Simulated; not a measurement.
**The Hf2NS2 MXene monolayer between two gates**

Aim: charge, voltage and capacitance of the Hf2NS2 MXene monolayer in a field-effect set-up.

Main program and level: unnamed code; plane-wave DFT, PBE-D3(BJ), built-in PAW.

## (1) Starting point

The cell holds 5 atoms: 2 S, 2 Hf and 1 N. Cell: a = 3.217 Å, b = 3.217 Å, c = 43.448 Å, α = 90.0°, β = 90.0°, γ = 120.0°. Vacuum lies along c.

## (2) Relaxing the slab

The starting cell is a guess, so the in-plane lattice and the atoms are relaxed first, with the slab cut off from its images along the normal.

Contents of input.yaml:

```yaml
crystal:
  lattice:
    - [3.2175, 0.0, 0.0]
    - [-1.60875, 2.7864367367, 0.0]
    - [0.0, 0.0, 43.4484494511]
  atoms:
    - { symbol: S, position: [0.3333333333, 0.6666666667, 0.4280935277] }
    - { symbol: Hf, position: [0.6666666667, 0.3333333333, 0.4707805504], spin: 1.0 }
    - { symbol: "N", position: [0.0, 0.0, 0.5] }
    - { symbol: Hf, position: [0.3333333333, 0.6666666667, 0.5292194496], spin: 1.0 }
    - { symbol: S, position: [0.6666666667, 0.3333333333, 0.5719064723] }
  periodic: [true, true, false]
magnetization:
  spin_polarized: true
kpoints:
  mp_grid: { grid: [12, 12, 1] }
hamiltonian:
  xc: pbe
  dispersion: d3bj
scf:
  occupations: { method: fermi_dirac, width: 0.05 }
  convergence: { dr2_threshold: 1.0e-09 }
relax:
  f_tol: 0.004
  max_steps: 90
  cell: {}
output:
  write_potential: true
  write_density: true
  volumetric_format: npy
```

Command:

```
$ dft run input.yaml --threads 4 --pin off --max-ram 12288MiB --backend cpu --events-out ev --progress --plain --runs-dir out
```

Numbers of over 12 decimals in the logs are rounded to 6 here.

The log of the run:

```text
Warning: relax.cell: scf.convergence.dr2_threshold = 1e-9 eV is looser than the 1.8938525231e-10 eV advised for a relaxation that steers and ends on the stress (1e-10 eV for each atom of the cell: 5, times the square of relax.cell.stress_2d_tol = 0.05 N/m over 16.2 Å (the atoms' height at the walk's start and 5 Å past either face), 3.077e-2 GPa, over a crystal's default 0.05). What an SCF threshold leaves in a stress goes as its square root, and in the free energy as the threshold itself, and one threshold admits the most on a small cell: [figures from the program's tests cut] Set scf.convergence.dr2_threshold to 1.8938525231e-10 eV or tighter. [rest of the remark cut]
Engine: dft, aarch64-unknown-linux-gnu
Pseudopotentials: kind: paw
Pseudopotential: S, paw, valence charge 6, recommended cutoff 420 eV (normal), S.paw
Pseudopotential: Hf, paw, valence charge 26, recommended cutoff 420 eV (normal), Hf.paw
Pseudopotential: N, paw, valence charge 5, recommended cutoff 420 eV (normal), N.paw
Functional definition: PBE
  parameter kappa = 0.804
  parameter beta = 0.066725
  exchange = pbe_x(kappa = kappa, mu = beta*pi^2/3)
  correlation = pbe_c(beta = beta)
Crystal: 5 atoms, lattice volume = 389.531 Å³
Basis set: ecut = 420 eV, 7717 PW (Γ), exchange–correlation on 48×48×600 points (8 copies of the dense FFT grid, shifted against one another)
Bands: 43, of which v1, the nominal top of the filled ones, is band 35 counted from 1 (34 counted from 0)
Symmetry: 12 space group operations
Space group: P-3m1 (ITA 164), of the structure as read, at distance tolerance 7.3e-5 Å
Magnetic group: BNS 164.85 (UNI 1315), of the structure as read, at distance tolerance 7.3e-5 Å
k-points: 19 of 144
Non-local potential: S, projectors of the file, l = 0: 2, l = 1: 2, l = 2: 2
Non-local potential: Hf, projectors of the file, l = 0: 3, l = 1: 2, l = 2: 2, l = 3: 3
Non-local potential: N, projectors of the file, l = 0: 2, l = 1: 2, l = 2: 1
PAW form: soft (Blöchl's): semilocal exchange-correlation on the pseudo side does not see the compensation charge
PAW one-centre angular grid: S, 110 points (default); XC on 64 Gauss nodes
PAW one-centre angular grid: Hf, 590 points (default); XC on 64 Gauss nodes
PAW one-centre angular grid: N, 110 points (default); XC on 64 Gauss nodes
Initial density: superposition of atomic densities (neutral atoms: chi_scale 0, normalization atom)
Starting moments: Σ|m| = 2 μB on 2 of 5 sites
Initial wavefunctions: pseudopotential atomic-orbital guess
Functional: x = pbe(κ = 0.804, μ = 0.219515), c = pbe(β = 0.066725)
SCF iter   1: F=—  HF=-33641.155114 eV  |F-HF|=—  |Δ(HF+E_count)|=         —  Δρ=2.26e-2 (↑2.26e-2 ↓2.13e-2)  dr2=9.30e0  dr2_m=1.48e-1  M=0.452 μB ∫|m|=0.695 μB  β_m=0.30  ethr=3.10e-3  ⟨swp⟩=15.1  Hψ=11127  notcnv=0  defer=2
Mixer restart at iter 1: flushing history
preconditioner: auto → LDOS  [metal: Δε(μ)=0.013 eV  Ē_g=16.507 eV  σ=0.050 eV  W_gap=0.07  n_scr=28 (ndim 8)  ℏωp=15.2 eV  f_vac=0.773  D(μ)=1.80/eV (n_scr^D=12)]
spin=Collinear: LDOS preconditioning applied to the charge; magnetization (m = ρ↑ − ρ↓) channel mixes plain (no charge-response kernel on spin).
SCF iter   2: F=—  HF=-33639.182248 eV  |F-HF|=—  |Δ(HF+E_count)|=    1.97e0  Δρ=1.14e-2 (↑1.14e-2 ↓9.40e-3)  dr2=2.01e0  dr2_m=8.29e-2  M=0.358 μB ∫|m|=0.600 μB  β_m=0.41  ethr=3.10e-3  ⟨swp⟩=4.0  Hψ=4081  notcnv=0  defer=99
SCF iter   3: F=—  HF=-33638.860424 eV  |F-HF|=—  |Δ(HF+E_count)|=   3.22e-1  Δρ=5.24e-3 (↑5.24e-3 ↓3.87e-3)  dr2=3.25e-1  dr2_m=2.42e-2  M=0.239 μB ∫|m|=0.420 μB  β_m=0.61  ethr=2.91e-3  ⟨swp⟩=3.0  Hψ=3108  notcnv=0  defer=102
SCF iter   4: F=—  HF=-33638.946500 eV  |F-HF|=—  |Δ(HF+E_count)|=   8.61e-2  Δρ=1.69e-3 (↑1.69e-3 ↓1.66e-3)  dr2=2.48e-2  dr2_m=2.57e-3  M=0.105 μB ∫|m|=0.190 μB  β_m=0.58  ethr=4.71e-4  ⟨swp⟩=3.4  Hψ=3588  notcnv=0  defer=102
SCF iter   5: F=—  HF=-33638.951259 eV  |F-HF|=—  |Δ(HF+E_count)|=         —  Δρ=9.64e-4 (↑9.64e-4 ↓8.95e-4)  dr2=1.98e-3  dr2_m=2.38e-3  M=0.043 μB ∫|m|=0.105 μB  β_m=0.58  ethr=3.59e-5  ⟨swp⟩=3.8  Hψ=4491  notcnv=0  defer=102
SCF iter   6: F=—  HF=-33638.953417 eV  |F-HF|=—  |Δ(HF+E_count)|=   2.16e-3  Δρ=5.46e-4 (↑5.46e-4 ↓4.93e-4)  dr2=3.38e-4  dr2_m=8.39e-4  M=0.026 μB ∫|m|=0.066 μB  β_m=0.77  ethr=2.86e-6  ⟨swp⟩=3.3  Hψ=3687  notcnv=0  defer=102
SCF iter   7: F=—  HF=-33638.954577 eV  |F-HF|=—  |Δ(HF+E_count)|=   1.16e-3  Δρ=2.22e-4 (↑2.03e-4 ↓2.22e-4)  dr2=7.86e-5  dr2_m=1.36e-4  M=0.011 μB ∫|m|=0.029 μB  β_m=0.77  ethr=4.90e-7  ⟨swp⟩=3.4  Hψ=3915  notcnv=0  defer=102
SCF iter   8: F=—  HF=-33638.954761 eV  |F-HF|=—  |Δ(HF+E_count)|=   1.83e-4  Δρ=6.70e-5 (↑6.70e-5 ↓6.49e-5)  dr2=2.30e-5  dr2_m=1.17e-5  M=0.003 μB ∫|m|=0.009 μB  β_m=0.73  ethr=1.14e-7  ⟨swp⟩=3.5  Hψ=4147  notcnv=0  defer=102
SCF iter   9: F=—  HF=-33638.954783 eV  |F-HF|=—  |Δ(HF+E_count)|=   2.26e-5  Δρ=2.03e-5 (↑2.03e-5 ↓1.26e-5)  dr2=1.55e-6  dr2_m=7.49e-7  M=0.000 μB ∫|m|=0.002 μB  β_m=0.72  ethr=3.33e-8  ⟨swp⟩=3.3  Hψ=3740  notcnv=0  defer=102
SCF iter  10: F=—  HF=-33638.954784 eV  |F-HF|=—  |Δ(HF+E_count)|=   7.07e-7  Δρ=4.56e-6 (↑4.56e-6 ↓4.20e-6)  dr2=2.23e-8  dr2_m=6.02e-8  M=0.000 μB ∫|m|=0.000 μB  β_m=0.81  ethr=2.25e-9  ⟨swp⟩=3.9  Hψ=4383  notcnv=0  defer=102
SCF iter  11: F=—  HF=-33638.954784 eV  |F-HF|=—  |Δ(HF+E_count)|=   3.37e-7  Δρ=1.26e-6 (↑1.02e-6 ↓1.26e-6)  dr2=7.38e-9  dr2_m=3.54e-9  M=-0.000 μB ∫|m|=0.000 μB  β_m=0.83  ethr=3.24e-11  ⟨swp⟩=4.2  Hψ=4693  notcnv=0  defer=102
SCF iter  12: F=—  HF=-33638.954784 eV  |F-HF|=—  |Δ(HF+E_count)|=   3.32e-8  Δρ=4.54e-7 (↑4.54e-7 ↓2.41e-7)  dr2=2.98e-9  dr2_m=2.02e-10  M=-0.000 μB ∫|m|=0.000 μB  β_m=0.77  ethr=1.07e-11  ⟨swp⟩=3.7  Hψ=3807  notcnv=0  defer=102
SCF iter  13: F=-33638.954784 eV  HF=-33638.954784 eV  |F-HF|=2.31e-9  |Δ(HF+E_count)|=   2.90e-9  Δρ=9.99e-8 (↑9.99e-8 ↓6.07e-8)  dr2=5.44e-11  dr2_m=1.70e-11  M=-0.000 μB ∫|m|=0.000 μB  ethr=1.45e-12  ⟨swp⟩=10.3  Hψ=15411  notcnv=0
WARN: the starting moments were not kept: the SCF closed with an absolute magnetisation of 7.3e-6 μB, where they sum to 2 μB in size (2 sites). That is at most 0.1 of that sum. Measured as dr2_m measures the in/out step, that magnetisation stands 3.6e-12 eV from none, at or under the dr2_threshold of 1.0e-9 eV: it is no larger than a step whose dr2_m would equal this threshold. The system may hold no moment; this SCF [...]
SCF 1 converged in 13 iterations: F = -33638.954784 eV  dr2 = 5.44e-11
[...]
relax step   7: F+E_penalty+E_count = -33639.94703586 eV  Δ(F+E_penalty+E_count) = -9.037e-6 eV  max|allowed force component| = 6.262e-5 eV/Å  Δτ_max = 0.0005 Å  P = -0.000 N/m  Ω = 430.003 Å³  energy of the carried Pulay correction = -7.828e-3 eV  fix = [c, alpha, beta]  reactions: c -0.000 N/m  (5 SCF iters, accepted)
[...]
relax step   8: F+E_penalty+E_count = -33639.95976005 eV  Δ(F+E_penalty+E_count) = -1.272e-2 eV  max|allowed force component| = 3.129e-3 eV/Å  Δτ_max = 0.0000 Å  P = +0.177 N/m  Ω = 430.003 Å³  fix = [c, alpha, beta]  reactions: c +0.000 N/m  stress off target by 1.77e-1 N/m on what of the cell is left free  SCF on the basis re-selected at this cell (its energy is not comparable with the rows above)  (7 SCF iters)
[...]
relax step   9: F+E_penalty+E_count = -33639.95974873 eV  Δ(F+E_penalty+E_count) = +1.132e-5 eV  max|allowed force component| = 1.209e-4 eV/Å  Δτ_max = 0.0017 Å  P = +0.013 N/m  Ω = 430.606 Å³  energy of the carried Pulay correction = -9.859e-5 eV  fix = [c, alpha, beta]  reactions: c +0.000 N/m  (7 SCF iters, accepted)
iter 1 solved again at ethr=2.94e-7 eV; its pass at ethr=3.10e-3 eV (dr2=2.03e-4 eV) is discarded
SCF iter   1: F=—  HF=-33639.960043 eV  |F-HF|=—  |Δ(HF+E_count)|=         —  Δρ=1.46e-6 (↑1.39e-6 ↓1.46e-6)  dr2=3.70e-8  dr2_m=3.29e-11  M=-0.000 μB ∫|m|=0.000 μB  β_m=0.65  ethr=2.94e-7  ⟨swp⟩=6.3  Hψ=19060  notcnv=0
eigensolver tolerance schedule: the retry pair's looser diagonalisation over-reported the residual by 5488.62 of it (diagonalisation noise at 1.09 of the residual, at the tolerance the schedule requests for it); recorded, not acted on — ethr = c·dr2/N_el stays at c = 1.0e-1
preconditioner: auto → LDOS  [metal: Δε(μ)=0.048 eV  Ē_g=16.865 eV  σ=0.050 eV  W_gap=0.24  n_scr=26 (ndim 8)  ℏωp=14.4 eV  f_vac=0.791  D(μ)=1.91/eV (n_scr^D=12)]
spin=Collinear: LDOS preconditioning applied to the charge; magnetization (m = ρ↑ − ρ↓) channel mixes plain (no charge-response kernel on spin).
SCF iter   2: F=—  HF=-33639.959848 eV  |F-HF|=—  |Δ(HF+E_count)|=   1.95e-4  Δρ=1.25e-6 (↑1.25e-6 ↓1.21e-6)  dr2=4.44e-8  dr2_m=1.30e-11  M=-0.000 μB ∫|m|=0.000 μB  β_m=0.30  ethr=5.36e-11  ⟨swp⟩=6.1  Hψ=7246  notcnv=0
SCF iter   3: F=—  HF=-33639.959848 eV  |F-HF|=—  |Δ(HF+E_count)|=   2.16e-7  Δρ=6.59e-7 (↑6.59e-7 ↓6.26e-7)  dr2=8.84e-9  dr2_m=1.49e-11  M=-0.000 μB ∫|m|=0.000 μB  β_m=0.63  ethr=5.36e-11  ⟨swp⟩=3.7  Hψ=3049  notcnv=0
SCF iter   4: F=-33639.959849 eV  HF=-33639.959849 eV  |F-HF|=1.79e-7  |Δ(HF+E_count)|=   4.49e-7  Δρ=2.06e-7 (↑2.00e-7 ↓2.06e-7)  dr2=6.18e-10  dr2_m=5.32e-12  M=-0.000 μB ∫|m|=0.000 μB  ethr=1.45e-12  ⟨swp⟩=15.6  Hψ=17152  notcnv=0
the starting moments were not kept: the SCF closed with an absolute magnetisation of 7.5e-6 μB, where they sum to 2 μB in size (2 sites). That is at most 0.1 of that sum. Measured as dr2_m measures the in/out step, that magnetisation stands 4.0e-12 eV from none, at or under the dr2_threshold of 1.0e-9 eV: it is no larger than a step whose dr2_m would equal this threshold.
SCF 10 converged in 4 iterations: F = -33639.959849 eV  dr2 = 6.18e-10
relax step  10: F+E_penalty+E_count = -33639.95984871 eV  Δ(F+E_penalty+E_count) = -9.998e-5 eV  max|allowed force component| = 1.352e-4 eV/Å  Δτ_max = 0.0000 Å  P = +0.014 N/m  Ω = 430.606 Å³  fix = [c, alpha, beta]  reactions: c +0.000 N/m  stress off target by 1.38e-2 N/m on what of the cell is left free  SCF on the basis re-selected at this cell (its energy is not comparable with the rows above)  (4 SCF iters)
basis re-selected at this cell: Δ(F+E_penalty+E_count) = -9.998e-5 eV, ΔP = +0.000 N/m vs the last step (what re-selecting the basis moved, of the pressure what is left beyond the Pulay correction that the steps carried, after the strain that the cell walked since its last selection, with what the two solves' SCF thresholds leave and, on support functions, any second-order correction that the steps lacked; it is no m [...]
WARN: The output density's exchange-correlation potential varies sharply where the density is thin. Do not read a vacuum level from v_tot or v_xc, or from such a field of the output density. On a cell that repeats whose density bears no net charge and no dipole along the vacuum's axis use v_es (v_loc + v_h of the components); under efield.dipole_correction with no amplitude use v_es + v_field, which holds any externa [...]
SCF converged after 4 iterations
Magnetization: -0.0000 μB (34.5000 up, 34.5000 down)
Absolute magnetization: 0.0000 μB (∫|ρ↑−ρ↓|, with the PAW one-centre terms)
Spin contamination: 0.0000 ħ² per cell (⟨S²⟩ above its minimum at these occupations)
Per-site moments (μB) at R_I (Å): [(1.1737865585995196e-7, 1.031116), (-8.965543395974483e-7, 0.962133), (1.068665094968139e-6, 0.962133), (-8.965543396462276e-7, 0.962133), (1.1737865593184408e-7, 1.031116)]
Free energy (F): -33639.959849 eV
Harris-Foulkes:  -33639.959849 eV  (|F-HF|=1.79e-7)
Internal energy: -33639.945292 eV  (E = F + TS)
E sigma→0 (E₀):  -33639.952570 eV
Entropy (-TS):   -0.014557 eV (-2.911 meV/atom)
Fermi energy:    -5.541933 eV
--- Per-component energies (eV) ---
  E_band       = -1498.743985
  E_kinetic    = 1190.976766
  E_local      = -399221.699562  (includes V_loc(G=0)·N_el)
  E_nonlocal   = -2385.110560
  E_hartree    = 198441.979089
  E_xc         = -856.035335
  E_vxc        = -785.989388  (∫ρ·V_xc dr)
  E_paw        = -15182.184703  (= ΣΔE_a)
  E_vpaw       = 2819.113638  (= ΣTr[D̂ρ^β])
  E_aug_tail   = 0.000092  (compensation charges beyond the density's cutoff)
  E_ewald      = 184373.562770
  E_disp       = -1.433849  (pairwise vdW)
  E_smearing   = -0.014557  (= −TS)
  E_closure    = 0.000000  (closes the sum)
  Σ components = -33639.959849   (vs F -33639.959849, Δ=0.00e0)
--- Forces (eV/Å), atoms counted from 1 ---
  atom   1  S     -0.00000000     0.00000000     0.00002373
  atom   2  Hf    -0.00000000    -0.00000000     0.00013519
  atom   3  N      0.00000000     0.00000000     0.00000000
  atom   4  Hf    -0.00000000     0.00000000    -0.00013519
  atom   5  S     -0.00000000    -0.00000000    -0.00002373
  max |Σ_I F_I| component: 1.97e-17 eV/Å
--- 2D stress c σ (N/m, compression-positive) ---
        0.013774      -0.000000       0.000000
        0.000000       0.013774       0.000000
        0.000000       0.000000       0.000000
  P = ½ c Tr σ = 0.0138 N/m
--- Band table (eV; the first three rows and the last of 38) ---
  k-point 0 ↑: bands = [... 31 lower, -7.4135, -6.3034, -6.3034, -4.8892, -4.8892, -4.6024, -3.5323, -2.8569, ... 4 higher]
  k-point 1 ↑: bands = [... 31 lower, -7.0928, -6.9495, -6.5725, -5.0395, -4.5808, -4.3822, -3.2898, -2.9832, ... 4 higher]
  k-point 2 ↑: bands = [... 31 lower, -7.4724, -7.1780, -6.9512, -5.5728, -4.0586, -3.9579, -3.1966, -2.6387, ... 4 higher]
  k-point 18 ↓: bands = [... 31 lower, -8.9115, -8.4771, -8.4771, -4.0242, -4.0242, -3.4200, -1.6498, -1.6498, ... 4 higher]
  the weakly bound empty levels are not read free of the cell's end (no_gap_told)
--- Relaxed structure (8 steps of the walk, 8 accepted, 2 SCFs on fresh bases) ---
  F+E_penalty+E_count = -33639.95984871 eV   max|allowed force component| = 1.352e-4 eV/Å   (the final SCF, on the basis selected at the relaxed cell)
  cell:  # Å, volume = 430.6062 Å³
    - [3.382888, 0.0, 0.0]
    - [-1.691444, 2.929667, 0.0]
    - [0.0, 0.0, 43.4484494511]
  atoms:
    - { symbol: S, position: [0.333333, 0.666667, 0.434749] }
    - { symbol: Hf, position: [0.666667, 0.333333, 0.470655] }
    - { symbol: N, position: [0, 0, 0.5] }
    - { symbol: Hf, position: [0.333333, 0.666667, 0.529345] }
    - { symbol: S, position: [0.666667, 0.333333, 0.565251] }
```

Wall time 2.3 min (4 threads of Arm Neoverse V1, shared host); peak memory 1.3 GiB.

Step by step:

| step | energy less that of the first step (eV) | largest force component (eV/Å) | volume (Å³) |
| --- | --- | --- | --- |
| 1 | 0.0000 | 2.3956 | 389.53 |
| 2 | -0.7611 | 0.7917 | 399.91 |
| 3 | -0.8492 | 1.4343 | 439.06 |
| 4 | -0.9861 | 0.1206 | 433.71 |
| 5 | -0.9914 | 0.0645 | 431.00 |
| 6 | -0.9922 | 0.0170 | 429.98 |
| 7 | -0.9923 | 0.0001 | 430.00 |
| 8* | -1.0050 | 0.0031 | 430.00 |
| 9 | -1.0050 | 0.0001 | 430.61 |
| 10* | -1.0051 | 0.0001 | 430.61 |

Relaxation steps marked * repeat the geometry before them on a plane-wave basis chosen anew for their cell, so energy and pressure can jump there.

Forces are held to the 12 operations that the run works with; a distortion that breaks them can't arise in this run.

| cell as run | before | after | change |
| --- | --- | --- | --- |
| a (Å) | 3.217 | 3.383 | +5.1 % |
| b (Å) | 3.217 | 3.383 | +5.1 % |

The atoms that moved most (Å, along periodic axes as changes of fractional coordinates times the final cell, across vacuum about the mean position):

| atom | dx | dy | dz | length |
| --- | --- | --- | --- | --- |
| S1 | 0.000 | 0.000 | 0.289 | 0.289 |
| S5 | 0.000 | 0.000 | -0.289 | 0.289 |
| Hf4 | 0.000 | 0.000 | 0.005 | 0.005 |
| Hf2 | 0.000 | 0.000 | -0.005 | 0.005 |

Final coordinates:

```xyz
5
Lattice="3.3829 0.0000 0.0000 -1.6914 2.9297 0.0000 0.0000 0.0000 43.4484" Properties=species:S:1:pos:R:3
S     0.0000    1.9531   18.8892
Hf    1.6914    0.9766   20.4492
N     0.0000    0.0000   21.7242
Hf    0.0000    1.9531   22.9992
S     1.6914    0.9766   24.5593
```

Numbers from this step:

| Quantity | Value |
| --- | --- |
| energy at zero smearing | -33639.9526 eV |

The lattice constant a goes from 3.217 to 3.383 Å.

[end of part 1 of 4]

[Logs are printed without paths, hosts, clocks, repeated set-up lines and the standing remarks that a program may print on its own settings, such as how far it seeks lower states.]

[Hosts, paths, dates, database ids (printed as entryN), source tags and the programs' standing remarks are cut or masked in the printed files.]

[Maps of the electrostatic potential energy from the program leave out the sawtooth potential of an applied field or a dipole correction, so their vacuum need not be flat; planar profiles and work functions include it.]
